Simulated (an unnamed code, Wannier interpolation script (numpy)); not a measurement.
# Spin Hall response of 1T ReSe2 monolayer, part 2 of 2

Aim: the intrinsic spin Hall conductivity of 1T ReSe2 monolayer and its change with filling.

unnamed code; PBE, plane waves, spinors with spin–orbit coupling; Wannier interpolation.

So far. Step 4 (The state with spin–orbit coupling): The moments are lost. Step 5 (Topological invariants): With an odd number of electrons, Kramers partners tie the last filled band to the next, so the system conducts and no index is defined.

## 6. The Wannier set

Level of this step: PBE plane-wave DFT on spinors with spin-orbit coupling, norm-conserving fully relativistic potentials; Wannier functions (unnamed code).

Hall sums need up to millions of k-points, far too many to solve directly. Wannier functions carry the Hamiltonian from a coarse mesh to any point. States in the frozen window are kept exactly on the mesh, and the wide outer window gives the s and p orbitals states to project on.

Trial orbitals: Re 6s, Re 5d, Se 4s and Se 4p (28 spinor functions). The windows are counted from the Fermi energy of the run before: outer to 10.4 eV above it, frozen to 3.0 eV.

Input file input.yaml:

```yaml
crystal:
  lattice:
    - [3.1838949215, 0.0, 0.0]
    - [-1.5919474608, 2.757333885, 0.0]
    - [0.0, 0.0, 16.13]
  atoms:
    - { symbol: Re, position: [0.0, 0.0, 0.5], spin: 2.0, spin_axis: [0.0, 0.0, 1.0] }
    - { symbol: Se, position: [0.3333333333, 0.6666666667, 0.6099681324] }
    - { symbol: Se, position: [0.6666666667, 0.3333333333, 0.3900318676] }
kpoints:
  mp_grid: { grid: [8, 8, 1] }
scf:
  occupations: { method: fermi_dirac, width: 0.05 }
  n_extra_bands: 11
  max_iter: 120
hamiltonian:
  xc: pbe
  pseudopotentials: { kind: nc_fr }
magnetization:
  noncollinear: true
  spin_orbit: true
basis:
  ecutwfc: 940.0
checkpoint:
  read: ck
  post_process_only: true
output:
  wannier:
    kmesh: [5, 5, 1]
    projections:
      - { species: Re, l: s, shell: 6 }
      - { species: Re, l: d, shell: 5 }
      - { species: Se, l: s, shell: 4 }
      - { species: Se, l: p, shell: 4 }
    seedname: w
    disentanglement:
      window: [-12.48, 13.89]
      frozen_window: [-12.48, 6.47]
      conv_tol: 1.0e-07
      mix: 1.0
    minimise: true
    conv_tol: 1.0e-05
    max_iter: 1500
    write_tb: true
```

Run with:

```sh
$ dft run input.yaml --threads 4 --pin off --max-ram 10240MiB --backend cpu --events-out ev --progress --plain --runs-dir out
```

Numbers of over 12 decimals in the logs are rounded to 6 here.

The log of the run:

```text
[...]
Crystal: 3 atoms, lattice volume = 141.606 Å³
Basis set: ecut = 940 eV, 9171 PW (Γ)
Bands: 58, of which v1, the nominal top of the filled ones, is band 47 counted from 1 (46 counted from 0)
Symmetry: 6 space group operations + 6 with time reversal
[...]
k-points: 10 of 64 (time reversal used)
Projection manifold: j_resolved (fully-relativistic pseudo-atomic orbitals)
[...]
SCF 1: post-processed at a frozen density
[...]
WARN: eigensolver did not converge (k=0): 2 band(s) unlocked after 20 sweeps at ethr=3.75e-12 eV (storage-precision floor; scheduled 1.00e-12 eV) (lowest unlocked band 56, counted from 0; max residual 8.38e-5 eV among the unlocked bands, 8.38e-5 eV over every band; other slots of this pass that fall short are told together in one closing line; warning suppressed until the next SCF loop or pass starts)
WARN: eigensolver did not converge in 5 slots of this pass, the one above among them; of largest residual over every band (k=4): 4 band(s) unlocked (lowest unlocked band 54, counted from 0; max residual 3.19e-4 eV among the unlocked bands, 3.19e-4 eV over every band); of lowest unlocked band (k=4): band 54
the Wannier pass solved 6 of the 25 points of its mesh, and has the states at the others by symmetry: states obtained by the crystal's operations at points that were solved too leave a residual of 8.79e-13 eV (read by the count's bands and the next), within 1.11e-5 eV
[...]
post-processed at a frozen density (a non-self-consistent diagonalisation pass)
Frozen density: held to its close (this run's Kohn–Sham map moves it by 1.003 times the closing residual that it is held to, a close tighter than 2.5e-8 e/Å³ being held as that figure; up to 4 times is held)
Magnetization: |M| = 0.0000 μB,  M = (+0.0000, -0.0000, +0.0000) μB
Absolute magnetization: 0.0000 μB (∫|m|)
  site 0: m = (+0.0000, -0.0000, +0.0000) μB, |m| = 0.0000 μB  (R = 1.05 Å)
  site 1: m = (-0.0000, +0.0000, +0.0000) μB, |m| = 0.0000 μB  (R = 1.05 Å)
  site 2: m = (+0.0000, -0.0000, +0.0000) μB, |m| = 0.0000 μB  (R = 1.05 Å)
Free energy (F): -8962.882610 eV
[...]
Internal energy: -8962.863384 eV  (E = F + TS)
E sigma→0 (E₀):  -8962.872997 eV
Entropy (-TS):   -0.019226 eV (-6.409 meV/atom)
Fermi energy:    3.474554 eV
[...]
--- Band table (eV; the first three rows and the last of 10) ---
  k-point 0: bands = [... 43 lower, 2.1871, 2.2194, 2.2194, 3.9634, 3.9634, 4.3658, 4.3658, 6.4699, ... 7 higher]
  k-point 1: bands = [... 43 lower, 1.6912, 1.8568, 1.8568, 3.5088, 3.5088, 4.3372, 4.3372, 5.5599, ... 7 higher]
  k-point 2: bands = [... 43 lower, 1.1598, 1.6889, 1.6889, 3.2355, 3.2355, 4.2492, 4.2493, 5.2131, ... 7 higher]
  k-point 9: bands = [... 43 lower, -0.3378, 2.5843, 2.5843, 3.5096, 3.5096, 4.1481, 4.1481, 5.5092, ... 7 higher]
Wannier search: line search 1 of at most 1500: gauge-dependent spread (as the search counts it) 10.8636812 Å², largest recent change 2.1e0 Å² and fall left 2.5e-2 Å² against conv_tol 1.0e-5 Å², 0 stops escaped
WARN: <dir> 496 periodic images of 448 elements of H(R) lie 4.88e-4 to 1.95e-3 Å beyond their element's nearest image, near the 9.77e-4 Å window within which an element is shared among its images; whether they share it moves the interpolated H(k) by 1.6e-1 eV (Frobenius norm, root mean square over the Brillouin zone); at the model's own mesh points H(k) does not change
```

It took 65 s on 4 threads of Arm Neoverse V1, shared host; peak memory 1.5 GiB.

Numbers from this step:

```yaml
gauge_invariant_spread: 38.37 Å²
total_spread: 45.34 Å²
line_searches_of_the_spread: 70
subspace_iterations: 56
mean_miss_of_frozen_states_between_mesh_points: 0.009212 eV
```

The run warns that some states missed the solver's threshold; the test on the path below shows whether that reached the model.

## 7. Berry-phase sums

Now the model is summed over the zone. Several meshes show the convergence; the finer ones use the symmetry of the state to skip equivalent points.

A script picks the subspace from the projections, lowers the spread by a short descent, and takes spin and orbital operators from the orthonormalised projections. Pairs of states closer than 0.02 eV are damped in the spin and orbital sums (the key broadening serves the optics alone). Meshes are rounded to multiples of the Wannier mesh, and the results are averaged over the point group, which imposes its zeros and equalities. The tops of the windows are set anew from the energies on the Wannier mesh. The cell holds 16.1 Å along the normal, vacuum included. Logs give S/cm of that cell; tables and results give the sheet's conductance, and components with a current or field along the normal have no meaning. The axis is that of the majority spin, which the programs print as a positive magnetization.

Input file berry.in:

```
seed = w
model = projections
fermi_energy = 3.47455
temperature = 100
threads = 4
electrons = 19
meshes = 60 60 1  125 125 1  190 190 1
reduce_mesh = true
outer_window = -12.48 13.82
frozen_window = -12.48 6.47
subspace_iterations = 15
spread_steps = 150
start = atomic
broadening = 0.1
bands_file = bands.tsv
path = 0 0 0  0.5 -0 0  0.33333333 0.33333333 0  0 0 0
check_window = 1.5
```

Run with:

```sh
$ python berry.py berry.in
```

The log of the run:

```text
Wannier interpolation of Berry-phase quantities

 bands 74, functions 28, k-points 25 (5 5 1), neighbours 8
 states in the outer window: 42 to 44; frozen: 24 to 26
 subspace: Omega_I = 38.5048 A^2 after 15 iterations; least singular value of the projections 3.94e-01; spread descent 150 steps; share on the trial orbitals 0.9888
 total spread 45.5961 A^2
   n      centre (A)                     spread (A^2)
   1    0.0000    0.0001    8.0648     2.4412
   2    0.0000    0.0000    8.0650     2.4397
   3    0.0000   -0.0001    8.0648     2.1298
   4    0.0000    0.0000    8.0649     2.1313
   5    0.0000    0.0000    8.0650     1.5629
   6    0.0000    0.0000    8.0650     1.5622
[...]
sums are averaged over 24 operations of the point group (12 with time reversal)
 Fermi level of the model for 19 electrons at 100 K: 3.4547 eV (-20 meV from the typed one)

 bands on the path within 1.5 eV of the Fermi level: miss against the run's own, r.m.s. 79.3 meV, largest 229 meV (544 levels)
 model ready after 4 s

 anomalous Hall conductivity at the Fermi level (S/cm)
   mesh            T = 0: yz          zx          xy    |  T: yz          zx          xy       seconds   points summed
   60   60    1          0.0         0.0         0.0  |         0.0         0.0         0.0       1.5      3600
  125  125    1          0.0         0.0         0.0  |         0.0         0.0         0.0       0.7      1625
  190  190    1          0.0         0.0         0.0  |         0.0         0.0         0.0       1.5      3500
 mesh 60 60 1: spin Hall z:xy x:yz y:zx    -321.0     -33.0     -14.3; orbital     411.1    -100.5     520.0; Nernst   0.000   0.000   0.000
 mesh 125 125 1: spin Hall z:xy x:yz y:zx    -312.5     -33.5     -14.4; orbital     420.2    -101.2     501.8; Nernst   0.000   0.000   0.000
 mesh 190 190 1: spin Hall z:xy x:yz y:zx    -314.7     -33.5     -14.4; orbital     420.8    -101.1     501.1; Nernst   0.000   0.000   0.000
 largest part removed by the averaging on the shifted mesh 60 60 1 (noise of model and mesh): ahc 0, shc 4, ohc 96

 at the Fermi level, T = 100 K: states below 18.999, density of states 2.390 /eV a cell
[...]
plasma energies xx yy zz (eV):    3.157    3.157    0.000
[...]
spin Hall conductivity ((hbar/e) S/cm); rows current, columns field
   x       -15.2        0.0        0.0
             0.0       15.2      -33.5
             0.0       14.4        0.0
   y         0.0       15.2       33.5
            15.2        0.0        0.0
           -14.4        0.0        0.0
   z         0.0     -314.7        0.0
           314.7        0.0        0.0
             0.0        0.0        0.0
 orbital (atom-centred) Hall conductivity ((hbar/e) S/cm); rows current, columns field
   x       288.4        0.0        0.0
             0.0     -288.4     -101.1
             0.0     -501.1        0.0
   y         0.0     -288.4      101.1
          -288.4        0.0        0.0
           501.1        0.0        0.0
   z         0.0      420.8        0.0
          -420.8        0.0        0.0
             0.0        0.0        0.0
[...]
done after 8 s
```

The job ended after 8.3 s (4 threads; peak memory 0.14 GiB; 20 s of CPU time).

The model misses the run's bands near the Fermi energy by more than 50 meV r.m.s. or 400 meV, so its sums are not taken as properties.

Read from the output:

* least singular value of the projections: 0.3942
* miss along the path near the Fermi energy, r.m.s.: 0.07931 eV
* miss along the path near the Fermi energy, largest: 0.2294 eV

## 8. Results

```json
{
  "Hall conductivities": "none obtained"
}
```

No Hall value is taken from this chain: the model missed its limits, as told above.

[Logs and program files are shortened in this print: banners, set-up blocks, solver, clock and traceback lines can be left out without a mark of their own.]

[Logs are printed without paths, hosts, clocks, repeated set-up lines and the standing remarks that a program may print on its own settings, such as how far it seeks lower states.]

[Hosts, paths, dates, database ids (printed as entryN), source tags and the programs' standing remarks are cut or masked in the printed files.]

[Where a cell is said to come from a database of computed structures, the database is the Materials Project.]

[Lattice constants of own cells that a recipe calls measured were typed without a cited source.]
